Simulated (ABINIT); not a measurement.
**Beyond one shot: BP (F-43m)**

Aim: iterate the self-energy on BP (F-43m) and follow the gap from cycle to cycle.

Main program and level: ABINIT 10.8.3; PBE and many-body steps on it, plane waves.

### Step 1. Starting point

It takes space group F-43m (No. 216, cubic). Conventional cell: a = 4.538 Å, b = 4.538 Å, c = 4.538 Å, α = 90.00°, β = 90.00°, γ = 90.00°. B has 4 P at 1.97 Å nearest. Nearest to P lie 4 B at 1.97 Å. Farther neighbours are not listed.

The cell and positions come from the Crystallography Open Database and are kept as given unless a step says otherwise.

### Step 2. Empty states on the mesh, 6×6×6 mesh, 185 bands

This step: ABINIT 10.8.3; DFT, PBE, plane waves, norm-conserving pseudopotentials.

The sums over transitions need many empty states on a uniform mesh; this step solves for them.

Input file run.abi:

```
acell 3*1.0 Angstrom
rprim 
  0.000000000000 2.269000000000 2.269000000000
  2.269000000000 0.000000000000 2.269000000000
  2.269000000000 2.269000000000 0.000000000000
ntypat 2
znucl 5 15
natom 2
typat 1 2
xred 
  0.000000000000 0.000000000000 0.000000000000
  0.250000000000 0.250000000000 0.250000000000
pp_dirpath "pseudos"
pseudos "B.upf, P.upf"
ecut 34
ngkpt 6 6 6
nshiftk 1
shiftk 0 0 0
kptopt 1
chksymbreak 0
irdden 1
istwfk *1
nband 185
prtvol 0
optdriver 6
gwr_task "HDIAGO"
paral_kgb 0
occopt 1
indata_prefix "in"
outdata_prefix "out"
tmpdata_prefix "tmp"
```

On the command line:

```console
> OMP_NUM_THREADS=1 mpirun -n 4 abinit run.abi > log
```

The log of the run:

```text
.Version 10.8.3 of ABINIT. v10.8.2 released Aug 2026.

 Symmetries : space group F-4 3 m (#216); Bravais cF (face-center cubic)
[... echo of the input left out ...]
== DATASET  1 ==================================================================
-   mpi_nproc: 4, omp_nthreads: 1 (-1 if OMP is not activated)

--- !DatasetInfo
iteration_state: {dtset: 1, }
dimensions: {natom: 2, nkpt: 16, mband: 185, nsppol: 1, nspinor: 1, nspden: 1, mpw: 1524, }
cutoff_energies: {ecut:  34.0, pawecutdg:  -1.0, }
[...]
Indirect band gap semiconductor
 Fundamental gap:     1.347 (eV)
   VBM:     7.266 (eV) at k: [ 0.0000E+00,  0.0000E+00,  0.0000E+00]
   CBM:     8.613 (eV) at k: [ 5.0000E-01,  5.0000E-01,  0.0000E+00]
 Direct gap:         3.407 (eV) at k: [ 0.0000E+00,  0.0000E+00,  0.0000E+00]

== END DATASET(S) ==============================================================
================================================================================

 -outvars: echo values of variables after computation  --------
           etotal      0.0000000000E+00
            nband         185
             nkpt          16
          spgroup         216
 [... the other variables as echoed above ...]

 Calculation completed.
```

It took 7.7 s on 4 MPI ranks of Intel Xeon 6975P-C (Granite Rapids), shared host; peak memory 0.6 GiB.

Numbers from this step:

| Item | Value |
| --- | --- |
| gap | 1.347 eV |
| k of the valence top | 0, 0, 0 |
| k of the conduction bottom | 0.5, 0.5, 0 |
| least direct gap | 3.407 eV |
| k points computed | 16 |
| lowest point of the top converged band, above the valence top | 199.9429 eV |

On this mesh the gap is 1.347 eV.

The density comes from a self-consistent run that is not shown.

### Step 3. Screening, 6×6×6 mesh, 177 bands, screening to 261.2 eV

The RPA dielectric matrix is built and inverted for each q.

This step: RPA screening on PBE, plane waves, norm-conserving pseudopotentials.

Changes to run.abi since step 2:

```diff
@@ -20,10 +20,11 @@
 chksymbreak 0
-irdden 1
 istwfk *1
-nband 185
-prtvol 0
-optdriver 6
-gwr_task "HDIAGO"
-paral_kgb 0
 occopt 1
+irdwfk 1
+optdriver 3
+nband 177
+ecuteps 9.6
+inclvkb 2
+awtr 1
+symchi 1
 indata_prefix "in"
```

The log of the run:

```text
.Version 10.8.3 of ABINIT. v10.8.2 released Aug 2026.

 Symmetries : space group F-4 3 m (#216); Bravais cF (face-center cubic)
[... echo of the input left out ...]
== DATASET  1 ==================================================================
-   mpi_nproc: 4, omp_nthreads: 1 (-1 if OMP is not activated)

--- !DatasetInfo
iteration_state: {dtset: 1, }
dimensions: {natom: 2, nkpt: 16, mband: 177, nsppol: 1, nspinor: 1, nspden: 1, mpw: 1524, }
cutoff_energies: {ecut:  34.0, pawecutdg:  -1.0, }
electrons: {nelect:   8.00000000E+00, charge:   0.00000000E+00, occopt:   1.00000000E+00, tsmear:   1.00000000E-02, }

 SCREENING: Calculation of the susceptibility and dielectric matrices

 Based on a program developped by R.W. Godby, V. Olevano, G. Onida, and L. Reining.
 Incorporated in ABINIT by V. Olevano, G.-M. Rignanese, and M. Torrent.
.Using double precision arithmetic ; gwpc =  8

[... cell and pseudopotentials left out ...]
--------------------------------------------------------------------------------

 ==== K-mesh for the wavefunctions ====
 Number of points in the irreducible wedge :    16
[... list of points left out ...]
 Together with 24 symmetry operations and time-reversal symmetry
 yields   216 points in the full Brillouin Zone.

 ==== Q-mesh for the screening function ====
 Number of points in the irreducible wedge :    16
[... list of points left out ...]
 Together with 24 symmetry operations and time-reversal symmetry
 yields   216 points in the full Brillouin Zone.

 setmesh: FFT mesh size selected  =    25x   25x   25
          total number of points  =        15625

 vcoul_init : cutoff-mode = AUXILIARY_FUNCTION
 q-points for optical limit:   1
     1)      0.000010    0.000020    0.000030

- screening: taking advantage of time-reversal symmetry
- Maximum band index for partially occupied states nbvw = 4
- Remaining bands to be divided among processors   nbcw = 173
- Number of bands treated by each node ~43

 Number of electrons calculated from density =    8.0000; Expected =    8.0000
 average of density, n =  0.050741
 r_s =    1.6757
 omega_plasma =   21.7288 [eV]

 calculating chi0 at frequencies [eV] :
  1    0.000000E+00    0.000000E+00
  2    0.000000E+00    2.172879E+01

--------------------------------------------------------------------------------
  q-point number  1        q = ( 0.000000, 0.000000, 0.000000) [r.l.u.]
--------------------------------------------------------------------------------
[... chi0 elements left out ...]
 For q-point:  0.000010 0.000020 0.000030
  dielectric constant =   9.7375
  dielectric constant without local fields =  10.6503

  Average fulfillment of the sum rule on Im[epsilon] for q-point    1 :     94.85  [%]
[... wings left out ...]
  q-point number  2        q = ( 0.166667, 0.000000, 0.000000) [r.l.u.]
--------------------------------------------------------------------------------
[... chi0 elements left out ...]
  Average fulfillment of the sum rule on Im[epsilon] for q-point    2 :     95.93  [%]

 [... 14 further q-points ...]
```

It took 59 s on 4 MPI ranks; peak memory 1.2 GiB.

Numbers from this step:

| Item | Value |
| --- | --- |
| ε∞ with local fields, on this mesh, along the program's q direction | 9.738 |
| the same without local fields | 10.65 |
| plasma frequency | 21.73 eV |
| plane waves in the screening matrix | 229 |

Local fields lower ε∞ by 9 %.

### Step 4. G0W0

The self-energy is evaluated for the states that the input lists, and the levels follow from it, in one-shot runs by the linearised quasiparticle equation.

This step: G0W0 on PBE, plane waves, norm-conserving pseudopotentials.

Changes to run.abi since step 3:

```diff
@@ -23,8 +23,17 @@
 irdwfk 1
-optdriver 3
+optdriver 4
 nband 177
+gwcalctyp 0
+ecutsigx 34
+symsigma 1
+nkptgw 2
+kptgw 
+  0.0000000000 0.0000000000 0.0000000000
+  0.5000000000 0.5000000000 0.0000000000
+bdgw 
+  2 7
+  3 6
 ecuteps 9.6
-inclvkb 2
-awtr 1
-symchi 1
+irdscr 1
+ppmodel 1
 indata_prefix "in"
```

The log of the run:

```text
.Version 10.8.3 of ABINIT. v10.8.2 released Aug 2026.

 Symmetries : space group F-4 3 m (#216); Bravais cF (face-center cubic)
[... echo of the input left out ...]
== DATASET  1 ==================================================================
-   mpi_nproc: 4, omp_nthreads: 1 (-1 if OMP is not activated)

--- !DatasetInfo
iteration_state: {dtset: 1, }
dimensions: {natom: 2, nkpt: 16, mband: 177, nsppol: 1, nspinor: 1, nspden: 1, mpw: 1524, }
cutoff_energies: {ecut:  34.0, pawecutdg:  -1.0, }
electrons: {nelect:   8.00000000E+00, charge:   0.00000000E+00, occopt:   1.00000000E+00, tsmear:   1.00000000E-02, }

 SIGMA: Calculation of the GW corrections

 Based on a program developped by R.W. Godby, V. Olevano, G. Onida, and L. Reining.
 Incorporated in ABINIT by V. Olevano, G.-M. Rignanese, and M. Torrent.
.Using double precision arithmetic ; gwpc =  8

[... cell and pseudopotentials left out ...]
--------------------------------------------------------------------------------

 ==== K-mesh for the wavefunctions ====
 Number of points in the irreducible wedge :    16
[... list of points left out ...]
 Together with 24 symmetry operations and time-reversal symmetry
 yields   216 points in the full Brillouin Zone.

 ==== Q-mesh for screening function ====
 Number of points in the irreducible wedge :    16
[... list of points left out ...]
 Together with 24 symmetry operations and time-reversal symmetry
 yields   216 points in the full Brillouin Zone.

 vcoul_init : cutoff-mode = AUXILIARY_FUNCTION
 q-points for optical limit:   1
     1)      0.000010    0.000020    0.000030
 setmesh: FFT mesh size selected  =    32x   32x   32
          total number of points  =        32768

 Number of electrons calculated from density =    8.0000; Expected =    8.0000
 average of density, n =  0.050741
 r_s =    1.6757
 omega_plasma =   21.7288 [eV]

 === KS Band Gaps ===
  >>>> For spin  1
   Minimum direct gap =   3.4068 [eV], located at k-point      :   0.0000  0.0000  0.0000
   Fundamental gap    =   1.3473 [eV], Top of valence bands at :   0.0000  0.0000  0.0000
                                       Bottom of conduction at :   0.5000  0.5000  0.0000
 SIGMA fundamental parameters:
 PLASMON POLE MODEL  1
 number of plane-waves for SigmaX                 1459
 number of plane-waves for SigmaC and W            229
 number of plane-waves for wavefunctions          1459
 number of bands                                   177
 number of independent spin polarizations            1
 number of spinorial components                      1
 number of k-points in IBZ                          16
 number of q-points in IBZ                          16
 number of symmetry operations                      24
 number of k-points in BZ                          216
 number of q-points in BZ                          216
 number of frequencies for dSigma/dE                 9
 frequency step for dSigma/dE [eV]                0.25
 number of omega for Sigma on real axis              0
 max omega for Sigma on real axis  [eV]           0.00
 zcut for avoiding poles [eV]                     0.10

 EPSILON^-1 parameters (SCR file):
 dimension of the eps^-1 matrix on file            229
 dimension of the eps^-1 matrix used               229
 number of plane-waves for wavefunctions          1459
 number of bands                                   177
 number of q-points in IBZ                          16
 number of frequencies                               2
 number of real frequencies                          1
 number of imag frequencies                          1

 matrix elements of self-energy operator (all in [eV])

 Perturbative Calculation

--- !SelfEnergy_ee
iteration_state: {dtset: 1, }
kpoint     : [   0.000,    0.000,    0.000, ]
spin       : 1
KS_gap     :    3.407
QP_gap     :    4.285
Delta_QP_KS:    0.878
data: !SigmaeeData |
     Band     E0 <VxcDFT>   SigX SigC(E0)      Z dSigC/dE  Sig(E)    E-E0       E
        2   7.266 -13.300 -15.048   0.889   0.791  -0.264 -13.980  -0.680   6.586
        3   7.266 -13.300 -15.048   0.889   0.791  -0.264 -13.980  -0.680   6.586
        4   7.266 -13.300 -15.048   0.889   0.791  -0.264 -13.980  -0.680   6.586
        5  10.672 -12.025  -7.238  -4.538   0.793  -0.261 -11.827   0.198  10.870
        6  10.672 -12.025  -7.238  -4.538   0.793  -0.261 -11.827   0.198  10.870
        7  10.672 -12.025  -7.238  -4.538   0.793  -0.261 -11.827   0.198  10.870

--- !SelfEnergy_ee
iteration_state: {dtset: 1, }
kpoint     : [   0.500,    0.500,    0.000, ]
spin       : 1
KS_gap     :    5.461
QP_gap     :    6.359
Delta_QP_KS:    0.898
data: !SigmaeeData |
     Band     E0 <VxcDFT>   SigX SigC(E0)      Z dSigC/dE  Sig(E)    E-E0       E
        3   3.152 -12.497 -15.992   2.393   0.773  -0.294 -13.348  -0.851   2.301
        4   3.152 -12.497 -15.992   2.393   0.773  -0.294 -13.348  -0.851   2.301
        5   8.613 -10.826  -6.523  -4.245   0.804  -0.243 -10.779   0.047   8.660
        6   8.933 -10.680  -6.271  -4.285   0.809  -0.236 -10.580   0.100   9.033

== END DATASET(S) ==============================================================
================================================================================

 -outvars: echo values of variables after computation  --------
           etotal      0.0000000000E+00
            nband         177
             nkpt          16
          spgroup         216
 [... the other variables as echoed above ...]

 Calculation completed.
```

Wall time 27 s (4 MPI ranks); peak memory 1.3 GiB; 1.8 min of CPU time.

This step gave:

* G0W0 gap on the points computed: 2.074 eV
* starting gap on the mesh: 1.347 eV
* k of the valence top: 0, 0, 0
* k of the conduction bottom: 0.5, 0.5, 0
* Z at the valence top: 0.791
* Z at the conduction bottom: 0.804
* least direct G0W0 gap on the computed points: 4.284 eV

The gap on the mesh goes from 1.35 eV to 2.07 eV, a correction of +0.73 eV.

### Step 5. evGW0, cycle 1

This step: evGW0 on PBE, plane waves, norm-conserving pseudopotentials.

Changes to run.abi since step 4:

```diff
@@ -25,12 +25,40 @@
 nband 177
-gwcalctyp 0
+gwcalctyp 10
 ecutsigx 34
 symsigma 1
-nkptgw 2
+nkptgw 16
 kptgw 
   0.0000000000 0.0000000000 0.0000000000
+  0.1666666667 0.0000000000 0.0000000000
+  0.3333333333 0.0000000000 0.0000000000
+  0.5000000000 0.0000000000 0.0000000000
+  0.1666666667 0.1666666667 0.0000000000
+  0.3333333333 0.1666666667 0.0000000000
+  0.5000000000 0.1666666667 0.0000000000
+  -0.3333333333 0.1666666667 0.0000000000
+  -0.1666666667 0.1666666667 0.0000000000
+  0.3333333333 0.3333333333 0.0000000000
+  0.5000000000 0.3333333333 0.0000000000
+  -0.3333333333 0.3333333333 0.0000000000
   0.5000000000 0.5000000000 0.0000000000
+  0.5000000000 0.3333333333 0.1666666667
+  -0.3333333333 0.3333333333 0.1666666667
+  -0.3333333333 0.5000000000 0.1666666667
 bdgw 
-  2 7
-  3 6
+  1 8
+  1 8
+  1 8
+  1 8
+  1 8
+  1 8
+  1 8
+  1 8
+  1 8
+  1 8
+  1 8
+  1 8
+  1 8
+  1 8
+  1 8
+  1 8
 ecuteps 9.6
```

The log of the run:

```text
.Version 10.8.3 of ABINIT. v10.8.2 released Aug 2026.

 Symmetries : space group F-4 3 m (#216); Bravais cF (face-center cubic)
[... echo of the input left out ...]
== DATASET  1 ==================================================================
-   mpi_nproc: 4, omp_nthreads: 1 (-1 if OMP is not activated)

--- !DatasetInfo
iteration_state: {dtset: 1, }
dimensions: {natom: 2, nkpt: 16, mband: 177, nsppol: 1, nspinor: 1, nspden: 1, mpw: 1524, }
cutoff_energies: {ecut:  34.0, pawecutdg:  -1.0, }
electrons: {nelect:   8.00000000E+00, charge:   0.00000000E+00, occopt:   1.00000000E+00, tsmear:   1.00000000E-02, }

 SIGMA: Calculation of the GW corrections

 Based on a program developped by R.W. Godby, V. Olevano, G. Onida, and L. Reining.
 Incorporated in ABINIT by V. Olevano, G.-M. Rignanese, and M. Torrent.
.Using double precision arithmetic ; gwpc =  8

[... cell and pseudopotentials left out ...]
--------------------------------------------------------------------------------

 ==== K-mesh for the wavefunctions ====
 Number of points in the irreducible wedge :    16
[... list of points left out ...]
 Together with 24 symmetry operations and time-reversal symmetry
 yields   216 points in the full Brillouin Zone.

 ==== Q-mesh for screening function ====
 Number of points in the irreducible wedge :    16
[... list of points left out ...]
 Together with 24 symmetry operations and time-reversal symmetry
 yields   216 points in the full Brillouin Zone.

 vcoul_init : cutoff-mode = AUXILIARY_FUNCTION
 q-points for optical limit:   1
     1)      0.000010    0.000020    0.000030
 setmesh: FFT mesh size selected  =    32x   32x   32
          total number of points  =        32768

 Number of electrons calculated from density =    8.0000; Expected =    8.0000
[...]
QP_gap     :    9.520
Delta_QP_KS:    1.036
data: !SigmaeeData |
     Band     E_DFT   <VxcDFT>   E(N-1)  <Hhartree>   SigX  SigC[E(N-1)]    Z     dSigC/dE  Sig[E(N)]  DeltaE  E(N)_pert E(N)_diago
[...]
--- !SelfEnergy_ee
iteration_state: {dtset: 1, }
kpoint     : [  -0.333,    0.500,    0.167, ]
spin       : 1
KS_gap     :    9.010
QP_gap     :   10.007
Delta_QP_KS:    0.997
data: !SigmaeeData |
     Band     E_DFT   <VxcDFT>   E(N-1)  <Hhartree>   SigX  SigC[E(N-1)]    Z     dSigC/dE  Sig[E(N)]  DeltaE  E(N)_pert E(N)_diago
[...]
7    16.368   -12.194    16.368    28.562    -5.314    -6.553     0.760    -0.316   -11.946     0.249    16.617    16.695
        8    17.030   -12.130    17.030    29.160    -5.227    -6.567     0.759    -0.317   -11.874     0.255    17.285    17.366

 New Fermi energy :        2.770460E-01 Ha ,    7.538806E+00 eV
 New Exchange energy :    -2.510399E+00 Ha ,   -6.831145E+01 eV

 === QP Band Gaps ===
  >>>> For spin  1
   Minimum direct gap =   4.5157 [eV], located at k-point      :   0.0000  0.0000  0.0000
   Fundamental gap    =   2.2647 [eV], Top of valence bands at :   0.0000  0.0000  0.0000
                                       Bottom of conduction at :   0.5000  0.5000  0.0000

 writing QP data on file : out_QPS

 Convergence of QP corrections
 >>>>> For spin  1 <<<<<
.  kptgw no:  1; Maximum DeltaE = (  -0.680  -0.000) for band index:  2
.  kptgw no:  2; Maximum DeltaE = (  -0.791   0.008) for band index:  2
.  kptgw no:  3; Maximum DeltaE = (  -0.905   0.001) for band index:  2
[...]
.  kptgw no: 15; Maximum DeltaE = (  -0.950  -0.000) for band index:  2
.  kptgw no: 16; Maximum DeltaE = (  -0.993  -0.000) for band index:  2

== END DATASET(S) ==============================================================
================================================================================

 -outvars: echo values of variables after computation  --------
           etotal      0.0000000000E+00
            nband         177
             nkpt          16
          spgroup         216
 [... the other variables as echoed above ...]

 Calculation completed.
```

Run time: 19 min. Hardware: 4 MPI ranks; peak memory 1.4 GiB.

Numbers from this step:

| Quantity | Value |
| --- | --- |
| quasiparticle gap on the mesh | 2.265 eV |
| gap of the density functional on the mesh | 1.347 eV |
| k of the valence top | 0, 0, 0 |
| k of the conduction bottom | 0.5, 0.5, 0 |
| Z at the valence top | 0.791 |
| Z at the conduction bottom | 0.804 |
| least direct quasiparticle gap on the computed points | 4.516 eV |

Against G0W0 in ABINIT (6×6×6 mesh, 177 bands, screening to 261.2 eV, Godby-Needs plasmon pole), the gap moves by +0.191 eV. This first cycle still uses the starting levels; it takes the full correction, at all points of the mesh, and its linearised value is 2.074 eV.

### Step 6. evGW0, cycle 2

The corrected levels of the last cycle go back in.

Changes to run.abi since step 5:

```diff
@@ -66,2 +66,3 @@
 ppmodel 1
+irdqps 1
 indata_prefix "in"
```

The log of the run:

```text
.Version 10.8.3 of ABINIT. v10.8.2 released Aug 2026.

 Symmetries : space group F-4 3 m (#216); Bravais cF (face-center cubic)
[... echo of the input left out ...]
== DATASET  1 ==================================================================
-   mpi_nproc: 4, omp_nthreads: 1 (-1 if OMP is not activated)

--- !DatasetInfo
iteration_state: {dtset: 1, }
dimensions: {natom: 2, nkpt: 16, mband: 177, nsppol: 1, nspinor: 1, nspden: 1, mpw: 1524, }
cutoff_energies: {ecut:  34.0, pawecutdg:  -1.0, }
[...]
.  kptgw no:  3; Maximum DeltaE = (   0.073  -0.001) for band index:  2
[...]
.  kptgw no: 15; Maximum DeltaE = (   0.085  -0.000) for band index:  2
.  kptgw no: 16; Maximum DeltaE = (   0.095  -0.000) for band index:  2

== END DATASET(S) ==============================================================
================================================================================

 -outvars: echo values of variables after computation  --------
           etotal      0.0000000000E+00
            nband         177
             nkpt          16
          spgroup         216
 [... the other variables as echoed above ...]

 Calculation completed.
```

Elapsed: 19 min, on 4 MPI ranks; peak memory 1.4 GiB; 76 min of CPU time.

This step gave:

```
quasiparticle gap on the mesh                         : 2.167 eV
gap of the density functional on the mesh             : 1.347 eV
k of the valence top                                  : 0, 0, 0
k of the conduction bottom                            : 0.5, 0.5, 0
least direct quasiparticle gap on the computed points : 4.385 eV
```

Against the cycle before, the gap moves by −0.098 eV.

(Part 1 of 2 ends here.)

[Paths, hosts, dates, memory and timing lines, banners, echoed tables and standing remarks are left out of the program output.]

[Logs are printed without paths, hosts, clocks, repeated set-up lines and the standing remarks that a program may print on its own settings, such as how far it seeks lower states.]

[Runs of the session that timed out or met a known fault of the program may be left out.]

[Hosts, paths, dates, database ids (printed as entryN), source tags and the programs' standing remarks are cut or masked in the printed files.]

[G0W0 gaps are taken among the corrected bands and points alone; a level outside them can change the order at an edge.]

[Where the unnamed code stands beside ABINIT at settings called matched, ABINIT's density can come from a denser mesh and the files from another edition; pairs whose starting gaps differed by over 0.03 eV were left out, so agreement reads better than it is.]
